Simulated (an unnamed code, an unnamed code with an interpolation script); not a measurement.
# CaMoO4 (I4_1/a): quasiparticle bands by Wannier interpolation, part 2 of 3

G0W0 gives levels on a mesh alone; what do the bands of CaMoO4 (I4_1/a) look like between the points?

unnamed code; LDA, Wannier functions and G0W0, plane waves, PAW. Known limits of the many-body steps: not at the basis limit; no spin-orbit coupling.

So far. Step 2 (LDA bands): The gap is direct, at Γ. The pressure of -5 GPa says that this functional would shrink the cell; it is kept.

**3. Wannier functions (Mo:4d O:2p) on 8×8×8**

Localised functions give a small Hamiltonian that interpolates between mesh points at no cost.

This step: maximally localised Wannier functions, LDA, plane waves, PAW; PAW set soft_1.

The input, input.yaml:

```yaml
crystal:
  lattice:
    - [-2.6118, 2.6118, 5.71425]
    - [2.6118, -2.6118, 5.71425]
    - [2.6118, 2.6118, -5.71425]
  atoms:
    - { symbol: Ca, position: [0.75, 0.25, 0.5] }
    - { symbol: Ca, position: [0.0, 0.0, 0.0] }
    - { symbol: Mo, position: [0.25, 0.75, 0.5] }
    - { symbol: Mo, position: [0.5, 0.5, 0.0] }
    - { symbol: O, position: [0.57776, 0.98246, 0.89142] }
    - { symbol: O, position: [0.73246, 0.34104, 0.9047] }
    - { symbol: O, position: [0.09104, 0.68634, 0.10858] }
    - { symbol: O, position: [0.43634, 0.82776, 0.0953] }
    - { symbol: O, position: [0.17224, 0.26754, 0.60858] }
    - { symbol: O, position: [0.01754, 0.90896, 0.5953] }
    - { symbol: O, position: [0.65896, 0.56366, 0.39142] }
    - { symbol: O, position: [0.31366, 0.42224, 0.4047] }
kpoints:
  mp_grid: { grid: [4, 4, 4] }
hamiltonian:
  xc: lda
  pseudopotentials: { kind: paw, paw: { folder: soft_1 }, xc_functional: pbe }
scf:
  occupations: { method: fixed }
  n_extra_bands: 82
output:
  wannier:
    kmesh: [8, 8, 8]
    projections: [{ species: Mo, l: d, shell: 4 }, { species: O, l: p, shell: 2 }]
    minimise: true
    write_hr: true
    seedname: w
    conv_tol: 1.0e-06
    max_iter: 20000
    stability_check: false
    disentanglement:
      window: [1.68, 15.5]
      frozen_window: [1.68, 12.5]
      conv_tol: 1.0e-08
```

On the command line:

```sh
$ dft run input.yaml --threads 2 --pin off --max-ram 92160MiB --backend cuda --events-out ev --progress --plain --runs-dir out --devices 1 --max-vram 13GiB
```

Numbers of over 12 decimals in the logs are rounded to 6 here.

Log:

```text
[...]
GPUs: using 1 of 1 available (devices: 1).
[...]
GPU FFT provider: cuFFT
GPU libraries: cuBLAS 13.8.2, cuFFT 12.4.0, cuSOLVER 12.3.4
Crystal: 12 atoms, lattice volume = 155.919 Å³
Basis set: ecut = 420 eV, 3067 PW (Γ)
Bands: 130, of which v1, the nominal top of the filled ones, is band 48 counted from 1 (47 counted from 0)
Symmetry: 8 space group operations
[...]
k-points: 14 of 64
[...]
GPU buffer pool allocated for 110592 grid points (all kernels)
[...]
SCF iter   1: F=—  HF=-17694.464106 eV  |F-HF|=—  |Δ(HF+E_count)|=         —  Δρ=1.15e-1  dr2=4.22e1  ethr=3.10e-3  ⟨swp⟩=5.6  Hψ=6973  notcnv=0  defer=1104
[...]
SCF iter   9: F=-17683.900908 eV  HF=-17683.900908 eV  |F-HF|=4.24e-8  |Δ(HF+E_count)|=   1.69e-7  Δρ=4.40e-6  dr2=5.07e-8  ethr=1.04e-10  ⟨swp⟩=13.1  Hψ=13907  notcnv=0
SCF 1 converged in 9 iterations: F = -17683.900908 eV  dr2 = 5.07e-8
[...]
NSCF: frozen V_eff on 14 k-points
the band table was solved once the SCF had ended and its energy, with any forces and stress, was formed, with the checks that follow a solve (6598 applications of the Hamiltonian). They found nothing against the state; the energy, forces and stress were not computed again (output.eigenvalues in the input reference)
[...]
the Wannier pass solved 81 of the 512 points of its mesh, and has the states at the others by symmetry: states obtained by the crystal's operations at points that were solved too leave a residual of 4.33e-13 eV (read by the count's bands and the next), within 1.11e-5 eV
SCF converged after 9 iterations
Free energy (F): -17683.900908 eV
[...]
Internal energy: -17683.900908 eV  (E = F + TS)
E sigma→0 (E₀):  -17683.900908 eV
Fermi energy:    6.585231 eV
[...]
--- Band table (eV; the first three rows and the last of 14) ---
  k-point 0: bands = [... 44 lower, 5.8900, 6.2528, 6.5852, 6.5852, 9.9999, 10.4301, 10.7638, 10.8044, ... 78 higher]
  k-point 1: bands = [... 44 lower, 6.0579, 6.1223, 6.1401, 6.4084, 10.2104, 10.6077, 10.6140, 10.9271, ... 78 higher]
  k-point 2: bands = [... 44 lower, 6.0158, 6.0158, 6.1281, 6.1281, 10.3143, 10.3143, 10.8553, 10.8553, ... 78 higher]
  k-point 13: bands = [... 44 lower, 6.1443, 6.1443, 6.5159, 6.5159, 10.2179, 10.2179, 10.4959, 10.4959, ... 78 higher]
Wannier search: line search 1 of at most 20000: gauge-dependent spread (as the search counts it) 1.8667184 Å², largest recent change 2.0e-1 Å² against conv_tol 1.0e-6 Å², 0 stops escaped
[...]
```

Elapsed: 6.3 min, on 1 × NVIDIA H100 80GB HBM3 (shared by 6 runs) with 2 threads of AMD EPYC 7R13 (Zen 3), shared host; peak memory 2.5 GiB; 7.8 min of CPU time.

w.win, one line in 2:

```text
! dft wannier90 interface
! states of the run's bands (counted from 1): 1-68
num_wann  = 34
conv_tol = 1e-6
dis_win_min = 1.68
dis_froz_min = 1.68
dis_num_iter = 10000
guiding_centres = true
write_hr = true
begin unit_cell_cart
                  -2.6118                   2.6118                  5.71425
                   2.6118                   2.6118                 -5.71425

Ca                      0.75                     0.25                      0.5
Mo                      0.25                     0.75                      0.5
O                    0.57776                  0.98246                  0.89142
O                    0.09104                  0.68634                  0.10858
O                    0.17224                  0.26754                  0.60858
O                    0.65896                  0.56366                  0.39142
end atoms_frac
mp_grid = 8 8 8
```

This step gave:

- gauge-invariant spread: 38.63 Å²
- diagonal spread: 0.008558 Å²
- off-diagonal spread: 1.237 Å²
- total spread: 39.87 Å²
- least projectability: 0.5363
- localisation steps: 9716
- disentanglement steps: 130
- r.m.s. interpolation error: 2.39e-4 eV
- r.m.s. error near the gap: 3.11e-4 eV

Near the gap the model misses directly solved bands by 0.3 meV r.m.s. and by 9 meV at most in the window tested. This tests the starting bands, not the corrections carried with them.

Wannier functions, by row:

| function | x (Å) | y (Å) | z (Å) | spread (Å²) | nearest atom | distance (Å) |
| --- | --- | --- | --- | --- | --- | --- |
| 1 | 2.612 | 0 | 2.857 | 1.154 | Mo3 | 0 |
| 2 | 2.612 | 0 | 2.955 | 2.076 | Mo3 | 0.098 |
| 3 | 2.612 | 0 | 2.759 | 2.076 | Mo3 | 0.098 |
| 4 | 2.612 | 0 | 2.857 | 1.191 | Mo3 | 0 |
| 5 | 2.612 | 0 | 2.857 | 1.94 | Mo3 | 0 |
| 6 | 0 | 0 | 5.714 | 1.154 | Mo4 | 0 |
| 7 | 0 | 0 | 5.616 | 2.076 | Mo4 | 0.098 |
| 8 | 0 | 0 | 5.812 | 2.076 | Mo4 | 0.098 |
| 9 | 0 | 0 | 5.714 | 1.191 | Mo4 | 0 |
| 10 | 0 | 0 | 5.714 | 1.94 | Mo4 | 0 |
| 11 | 3.365 | 1.322 | 3.92 | 1.025 | O5 | 0.112 |
| 12 | 3.469 | 1.306 | 3.797 | 0.965 | O5 | 0.095 |
| 13 | 3.381 | 1.316 | 3.809 | 0.885 | O5 | 0.047 |
| 14 | 1.29 | 3.365 | 1.063 | 1.025 | O6 | 0.112 |
| 15 | 1.295 | 3.381 | 0.952 | 0.885 | O6 | 0.047 |
| 16 | 1.305 | 3.469 | 0.94 | 0.965 | O6 | 0.095 |
| 17 | 1.858 | -1.322 | 3.92 | 1.025 | O7 | 0.112 |
| 18 | 1.754 | -1.306 | 3.797 | 0.965 | O7 | 0.095 |
| 19 | 1.843 | -1.316 | 3.809 | 0.885 | O7 | 0.047 |
| 20 | 1.322 | -0.753 | 6.777 | 1.025 | O8 | 0.112 |
| 21 | 1.316 | -0.769 | 6.666 | 0.885 | O8 | 0.047 |
| 22 | 1.306 | -0.858 | 6.654 | 0.965 | O8 | 0.095 |
| 23 | 1.858 | 1.29 | -1.063 | 1.025 | O9 | 0.112 |
| 24 | 1.754 | 1.305 | -0.94 | 0.965 | O9 | 0.095 |
| 25 | 1.843 | 1.295 | -0.952 | 0.885 | O9 | 0.047 |
| 26 | 3.934 | -0.753 | 1.795 | 1.025 | O10 | 0.112 |
| 27 | 3.928 | -0.769 | 1.905 | 0.885 | O10 | 0.047 |
| 28 | 3.918 | -0.858 | 1.917 | 0.965 | O10 | 0.095 |
| 29 | 0.753 | 1.322 | 4.652 | 1.025 | O11 | 0.112 |
| 30 | 0.858 | 1.306 | 4.774 | 0.965 | O11 | 0.095 |
| 31 | 0.769 | 1.316 | 4.762 | 0.885 | O11 | 0.047 |
| 32 | 1.29 | 0.753 | 1.795 | 1.025 | O12 | 0.112 |
| 33 | 1.295 | 0.769 | 1.905 | 0.885 | O12 | 0.047 |
| 34 | 1.305 | 0.858 | 1.917 | 0.965 | O12 | 0.095 |

Frozen up to 5.91 eV; above it the model need not follow the bands. Electronic bands along the path, in eV, zero at the valence-band top:

| point | band 45 | band 46 | band 47 | band 48 | band 49 | band 50 | band 51 | band 52 |
| --- | --- | --- | --- | --- | --- | --- | --- | --- |
| Γ | -0.70 | -0.33 | 0.00 | 0.00 | 3.41 | 3.84 | 4.18 | 4.22 |
| halfway | -0.53 | -0.46 | -0.45 | -0.18 | 3.63 | 4.02 | 4.03 | 4.34 |
| X | -0.57 | -0.57 | -0.46 | -0.46 | 3.73 | 3.73 | 4.27 | 4.27 |
| halfway | -0.56 | -0.56 | -0.47 | -0.47 | 3.73 | 3.73 | 4.27 | 4.27 |
| P | -0.55 | -0.55 | -0.49 | -0.49 | 3.73 | 3.73 | 4.27 | 4.27 |
| halfway | -0.65 | -0.58 | -0.38 | -0.29 | 3.72 | 3.90 | 4.11 | 4.27 |
| N | -0.62 | -0.56 | -0.33 | -0.27 | 3.80 | 3.97 | 4.03 | 4.24 |
| halfway | -0.73 | -0.35 | -0.19 | -0.15 | 3.58 | 3.92 | 4.09 | 4.25 |
| Γ | -0.70 | -0.33 | 0.00 | 0.00 | 3.41 | 3.84 | 4.18 | 4.22 |
| halfway | -0.67 | -0.23 | -0.04 | -0.04 | 3.47 | 3.77 | 4.04 | 4.06 |
| M | -0.44 | -0.44 | -0.07 | -0.07 | 3.63 | 3.63 | 3.91 | 3.91 |
| halfway | -0.48 | -0.41 | -0.19 | -0.08 | 3.72 | 3.74 | 3.93 | 3.97 |
| S | -0.60 | -0.47 | -0.32 | -0.15 | 3.83 | 3.88 | 4.04 | 4.11 |
| jump to S0 | -0.60 | -0.47 | -0.32 | -0.15 | 3.83 | 3.88 | 4.04 | 4.11 |
| halfway | -0.54 | -0.46 | -0.25 | -0.22 | 3.62 | 3.97 | 4.10 | 4.29 |
| Γ | -0.70 | -0.33 | 0.00 | 0.00 | 3.41 | 3.84 | 4.18 | 4.22 |
| jump to X | -0.57 | -0.57 | -0.46 | -0.46 | 3.73 | 3.73 | 4.27 | 4.27 |
| halfway | -0.62 | -0.55 | -0.45 | -0.41 | 3.70 | 3.78 | 4.24 | 4.27 |
| R | -0.64 | -0.53 | -0.41 | -0.34 | 3.70 | 3.83 | 4.19 | 4.23 |
| jump to G | -0.64 | -0.53 | -0.41 | -0.34 | 3.70 | 3.83 | 4.19 | 4.23 |
| halfway | -0.43 | -0.38 | -0.21 | -0.17 | 3.71 | 3.85 | 3.96 | 4.02 |
| M | -0.44 | -0.44 | -0.07 | -0.07 | 3.63 | 3.63 | 3.91 | 3.91 |

The same for Kohn-Sham, solved directly:

| point | band 45 | band 46 | band 47 | band 48 | band 49 | band 50 | band 51 | band 52 |
| --- | --- | --- | --- | --- | --- | --- | --- | --- |
| Γ | -0.70 | -0.33 | 0.00 | 0.00 | 3.41 | 3.84 | 4.18 | 4.22 |
| X | -0.57 | -0.57 | -0.46 | -0.46 | 3.73 | 3.73 | 4.27 | 4.27 |
| P | -0.55 | -0.55 | -0.49 | -0.49 | 3.73 | 3.73 | 4.27 | 4.27 |
| N | -0.62 | -0.56 | -0.33 | -0.27 | 3.80 | 3.97 | 4.03 | 4.24 |
| Γ | -0.70 | -0.33 | 0.00 | 0.00 | 3.41 | 3.84 | 4.18 | 4.22 |
| M | -0.44 | -0.44 | -0.07 | -0.07 | 3.63 | 3.63 | 3.91 | 3.91 |
| S | -0.60 | -0.47 | -0.32 | -0.15 | 3.83 | 3.88 | 4.04 | 4.11 |
| S0 | -0.60 | -0.47 | -0.32 | -0.15 | 3.83 | 3.88 | 4.04 | 4.11 |
| Γ | -0.70 | -0.33 | 0.00 | 0.00 | 3.41 | 3.84 | 4.18 | 4.22 |
| X | -0.57 | -0.57 | -0.46 | -0.46 | 3.73 | 3.73 | 4.27 | 4.27 |
| R | -0.64 | -0.53 | -0.41 | -0.34 | 3.70 | 3.83 | 4.19 | 4.23 |
| G | -0.64 | -0.53 | -0.41 | -0.34 | 3.70 | 3.83 | 4.19 | 4.23 |
| M | -0.44 | -0.44 | -0.07 | -0.07 | 3.63 | 3.63 | 3.91 | 3.91 |

**4. G0W0 at every point of the mesh: 4×4×4 mesh, 650 empty bands, screening to 150 eV, PAW set soft_1 files**

Now the one-shot GW correction: screening in the RPA, then the self-energy of the levels asked for.

This step: G0W0 on LDA, plane waves, PAW; PAW set soft_1.

input.yaml, the sections that differ from step 3:

```yaml
scf:
  occupations: { method: fixed }
gw:
  n_empty_bands: 650
  ecut_chi: 150.0
  qp_bands: [v24, c8]
  screening: { model: contour_deformation }
# crystal, kpoints, hamiltonian: as in step 3
# output: removed
```

Log:

```text
GPUs: using 1 of 1 available (devices: 1).
[...]
GPU FFT provider: cuFFT
GPU libraries: cuBLAS 13.8.2, cuFFT 12.4.0, cuSOLVER 12.3.4
Crystal: 12 atoms, lattice volume = 155.919 Å³
Basis set: ecut = 420 eV, 3067 PW (Γ)
Bands: 60, of which v1, the nominal top of the filled ones, is band 48 counted from 1 (47 counted from 0)
Symmetry: 8 space group operations
[...]
k-points: 14 of 64
[...]
GPU buffer pool allocated for 110592 grid points (all kernels)
[...]
SCF iter   1: F=—  HF=-17694.460143 eV  |F-HF|=—  |Δ(HF+E_count)|=         —  Δρ=1.15e-1  dr2=4.23e1  ethr=3.10e-3  ⟨swp⟩=6.3  Hψ=3315  notcnv=0  defer=120
[...]
SCF iter  10: F=-17683.900908 eV  HF=-17683.900908 eV  |F-HF|=1.23e-9  |Δ(HF+E_count)|=   6.98e-8  Δρ=1.45e-6  dr2=4.32e-9  ethr=1.04e-10  ⟨swp⟩=13.6  Hψ=4014  notcnv=0
SCF 1 converged in 10 iterations: F = -17683.900908 eV  dr2 = 4.32e-9
[...]
G₀W₀ screening: q 1/14
[... further progress lines ...]
[...]
SCF converged after 10 iterations
Free energy (F): -17683.900908 eV
[...]
Internal energy: -17683.900908 eV  (E = F + TS)
E sigma→0 (E₀):  -17683.900908 eV
Fermi energy:    6.585215 eV
[...]
--- Band table (eV; the first three rows and the last of 14) ---
  k-point 0: bands = [... 44 lower, 5.8900, 6.2528, 6.5852, 6.5852, 10.0000, 10.4302, 10.7639, 10.8045, ... 8 higher]
  k-point 1: bands = [... 44 lower, 6.0579, 6.1223, 6.1401, 6.4084, 10.2104, 10.6077, 10.6141, 10.9271, ... 8 higher]
  k-point 2: bands = [... 44 lower, 6.0158, 6.0158, 6.1281, 6.1281, 10.3144, 10.3144, 10.8553, 10.8553, ... 8 higher]
  k-point 13: bands = [... 44 lower, 6.1442, 6.1442, 6.5158, 6.5158, 10.2180, 10.2180, 10.4960, 10.4960, ... 8 higher]
--- G₀W₀: contour deformation, 6 samples at zero and on the imaginary axis and 3 off it, 64 q-points, 650 empty bands' worth ---
  eigenvalues of the whole cell's RPA ε∞ on this k-mesh (on a slab, of 1 + 4πα/V) = 3.8557, 3.8557, 3.8938; static W/v taken at q = 0 is 0.258632
    ik  band        ε_KS         Σx   Σc(E_QP)       V_xc       Z   E_QP_lin       E_QP  E_QP is
     0    25      1.8883   -24.5635     4.9608   -19.0671  0.6581     1.3636     1.3526  root
     0    26      2.2458   -23.1805     4.9437   -17.6752  0.6414     1.6870     1.6841  root
     0    27      2.2568   -24.8273     4.8781   -19.4054  0.6641     1.7039     1.7130  root
     0    28      2.2568   -24.8273     4.8781   -19.4054  0.6641     1.7039     1.7130  root
     0    29      2.3256   -23.3904     5.0011   -17.8902  0.6253     1.8155     1.8265  root
     0    30      2.6549   -23.4644     4.7131   -18.1679  0.6692     2.0450     2.0716  root
     0    31      3.2453   -23.8214     4.5267   -18.6348  0.7016     2.5702     2.5853  root
     0    32      3.4120   -26.1334     4.3042   -21.2427  0.7242     2.8169     2.8256  root
     0    33      3.4120   -26.1334     4.3042   -21.2427  0.7242     2.8169     2.8256  root
     0    34      3.5024   -26.8160     4.4848   -21.7557  0.7237     2.9188     2.9268  root
     0    35      3.8796   -24.9287     4.2400   -20.0794  0.7265     3.2613     3.2703  root
     0    36      4.0544   -24.9403     4.6522   -19.6021  0.7239     3.3569     3.3684  root
     0    37      4.7677   -24.9851     4.5371   -19.7404  0.7315     4.0499     4.0602  root
     0    38      4.7677   -24.9851     4.5371   -19.7404  0.7315     4.0499     4.0602  root
[...]
13    52     10.4960   -15.7935    -4.4060   -21.7725  0.7768    12.1001    12.0690  root
    13    53     11.9353   -14.5356    -4.5842   -20.6878  0.7888    13.5353    13.5032  root
    13    54     11.9353   -14.5356    -4.5842   -20.6878  0.7888    13.5353    13.5032  root
    13    55     12.9102   -15.6350    -4.8757   -22.1665  0.7685    14.6163    14.5659  root
    13    56     12.9102   -15.6350    -4.8757   -22.1665  0.7685    14.6163    14.5659  root
```

The job ended after 5.4 min (1 × NVIDIA H100 80GB HBM3 (shared by 6 runs) with 2 threads; peak memory 2.2 GiB).

Numbers from this step:

- bands summed: 698
- RPA ε∞ on this mesh (eigenvalues): 3.856, 3.856, 3.894
- plane waves in the screening matrix: 655
- q-points in the mesh: 64
- G0W0 gap on the mesh: 5.506 eV
- k of the valence top: 0, 0, 0
- k of the conduction bottom: 0, 0, 0
- starting gap on the mesh: 3.415 eV
- Z at the valence top: 0.7392
- Z at the conduction bottom: 0.7806
- least direct G0W0 gap on the computed points: 5.506 eV

The gap on the mesh goes from 3.41 eV to 5.51 eV, a correction of +2.09 eV. Between the two edge states, bare exchange in place of the xc potential would open the gap by 10.92 eV, and correlation takes back 8.83 eV.

**5. Interpolating the corrections**

A script adds the corrections, carried to the Wannier functions and back, to the LDA levels, along the path and on a 13×13×13 mesh.

- G0W0 gap over the zone: 5.506 eV
- valence top at: Γ
- conduction bottom at: Γ
- starting gap over the zone: 3.415 eV
- least direct G0W0 gap: 5.506 eV
- G0W0 gap on the mesh: 5.506 eV
- valence width, start: 4.766 eV
- valence width, G0W0: 4.762 eV
- gap by a rigid shift: 5.506 eV

Levels solved directly plus the interpolated quasiparticle correction. Limits: finite bands, cutoff and mesh; no spin-orbit coupling. Quasiparticle bands along the path, in eV, zero at the valence-band top of each set:

| point | band 45 | band 46 | band 47 | band 48 | band 49 | band 50 | band 51 | band 52 |
| --- | --- | --- | --- | --- | --- | --- | --- | --- |
| Γ | -0.73 | -0.34 | 0.00 | 0.00 | 5.51 | 5.96 | 6.33 | 6.37 |
| halfway | -0.57 | -0.49 | -0.47 | -0.19 | 5.74 | 6.15 | 6.18 | 6.49 |
| X | -0.61 | -0.61 | -0.49 | -0.49 | 5.88 | 5.88 | 6.41 | 6.41 |
| halfway | -0.60 | -0.60 | -0.51 | -0.51 | 5.88 | 5.88 | 6.41 | 6.41 |
| P | -0.59 | -0.59 | -0.53 | -0.53 | 5.88 | 5.88 | 6.41 | 6.41 |
| halfway | -0.70 | -0.62 | -0.41 | -0.30 | 5.87 | 6.04 | 6.25 | 6.41 |
| N | -0.66 | -0.60 | -0.35 | -0.28 | 5.92 | 6.11 | 6.17 | 6.36 |
| halfway | -0.77 | -0.37 | -0.20 | -0.17 | 5.69 | 6.05 | 6.23 | 6.39 |
| Γ | -0.73 | -0.34 | 0.00 | 0.00 | 5.51 | 5.96 | 6.33 | 6.37 |
| halfway | -0.70 | -0.23 | -0.04 | -0.04 | 5.56 | 5.89 | 6.17 | 6.21 |
| M | -0.46 | -0.46 | -0.07 | -0.07 | 5.74 | 5.74 | 6.04 | 6.04 |
| halfway | -0.51 | -0.44 | -0.20 | -0.07 | 5.83 | 5.86 | 6.06 | 6.10 |
| S | -0.64 | -0.51 | -0.34 | -0.14 | 5.95 | 6.01 | 6.18 | 6.23 |
| jump to S0 | -0.64 | -0.51 | -0.34 | -0.14 | 5.95 | 6.01 | 6.18 | 6.23 |
| halfway | -0.56 | -0.49 | -0.26 | -0.23 | 5.73 | 6.10 | 6.24 | 6.43 |
| Γ | -0.73 | -0.34 | 0.00 | 0.00 | 5.51 | 5.96 | 6.33 | 6.37 |
| jump to X | -0.61 | -0.61 | -0.49 | -0.49 | 5.88 | 5.88 | 6.41 | 6.41 |
| halfway | -0.67 | -0.59 | -0.48 | -0.43 | 5.85 | 5.92 | 6.39 | 6.41 |
| R | -0.69 | -0.57 | -0.43 | -0.36 | 5.85 | 5.98 | 6.34 | 6.38 |
| jump to G | -0.69 | -0.57 | -0.43 | -0.36 | 5.85 | 5.98 | 6.34 | 6.38 |
| halfway | -0.47 | -0.40 | -0.21 | -0.17 | 5.85 | 5.96 | 6.10 | 6.14 |
| M | -0.46 | -0.46 | -0.07 | -0.07 | 5.74 | 5.74 | 6.04 | 6.04 |

The same for LDA:

(Unchanged from step 3.)

Minima of the lowest conduction band, from levels solved directly at the displaced points, plus the interpolated correction; masses are left empty at degenerate points, on flat bands and where the interpolated correction rules the curvature; G0W0 masses are rough. Conduction valleys, by row:

| point | k (reciprocal lattice) | valleys in the zone | G0W0 level above the valence top (eV) | LDA level above the valence top (eV) | G0W0 principal masses (m_e) | LDA principal masses (m_e) |
| --- | --- | --- | --- | --- | --- | --- |
| Γ | 0.000 0.000 0.000 | 1 | 5.506 | 3.415 | 1.822 1.822 5.110 | 1.935 1.935 5.301 |

Second differences of levels solved directly at the displaced points, plus the interpolated correction, at the quasiparticle band edges; no spin-orbit coupling; left empty where the band is flat or the interpolated correction rules the curvature. Effective masses, by row:

| carrier | point | Cartesian direction | band | LDA mass (m_e) | G0W0 mass (m_e) |
| --- | --- | --- | --- | --- | --- |
| hole | Γ | 100 | 48 | 1.667 | 1.561 |
| hole | Γ | 100 | 47 | 1.431 | 1.358 |
| hole | Γ | 010 | 48 | 1.667 | 1.561 |
| hole | Γ | 010 | 47 | 1.431 | 1.358 |
| hole | Γ | 001 | 48 | 5.283 | 4.606 |
| hole | Γ | 001 | 47 | 5.283 | 4.606 |
| hole | Γ | 110 | 48 | 2.987 | 2.95 |
| hole | Γ | 110 | 47 | 1.036 | 0.962 |
| hole | Γ | 111 | 48 | 3.669 | 3.513 |
| hole | Γ | 111 | 47 | 1.487 | 1.368 |
| electron | Γ | 100 | 49 | 1.946 | 1.831 |
| electron | Γ | 010 | 49 | 1.946 | 1.831 |
| electron | Γ | 001 | 49 | 5.38 | 5.184 |
| electron | Γ | 110 | 49 | 1.945 | 1.831 |
| electron | Γ | 111 | 49 | 2.437 | 2.303 |

Corrections by starting level (eV, on the run's own energy scale, so only their differences matter):

| start | correction |
| --- | --- |
| -4.73 | −0.55 |
| -4.37 | −0.53 |
| -4.03 | −0.53 |
| -3.52 | −0.60 |
| -3.22 | −0.60 |
| -2.54 | −0.67 |
| -2.01 | −0.70 |
| -1.71 | −0.68 |
| -1.27 | −0.65 |
| -0.96 | −0.62 |
| -0.53 | −0.60 |
| -0.24 | −0.57 |
| -0.10 | −0.55 |
| 3.42 | +1.54 |
| 3.77 | +1.59 |
| 4.25 | +1.59 |
| 5.58 | +1.61 |
| 6.02 | +1.63 |

[end of part 2 of 3]

[Paths, hosts, dates, memory and timing lines, banners, echoed tables and standing remarks are left out of the program output.]

[Logs are printed without paths, hosts, clocks, repeated set-up lines and the standing remarks that a program may print on its own settings, such as how far it seeks lower states.]

[Runs of the session that timed out or met a known fault of the program may be left out.]

[Hosts, paths, dates, database ids (printed as entryN), source tags and the programs' standing remarks are cut or masked in the printed files.]
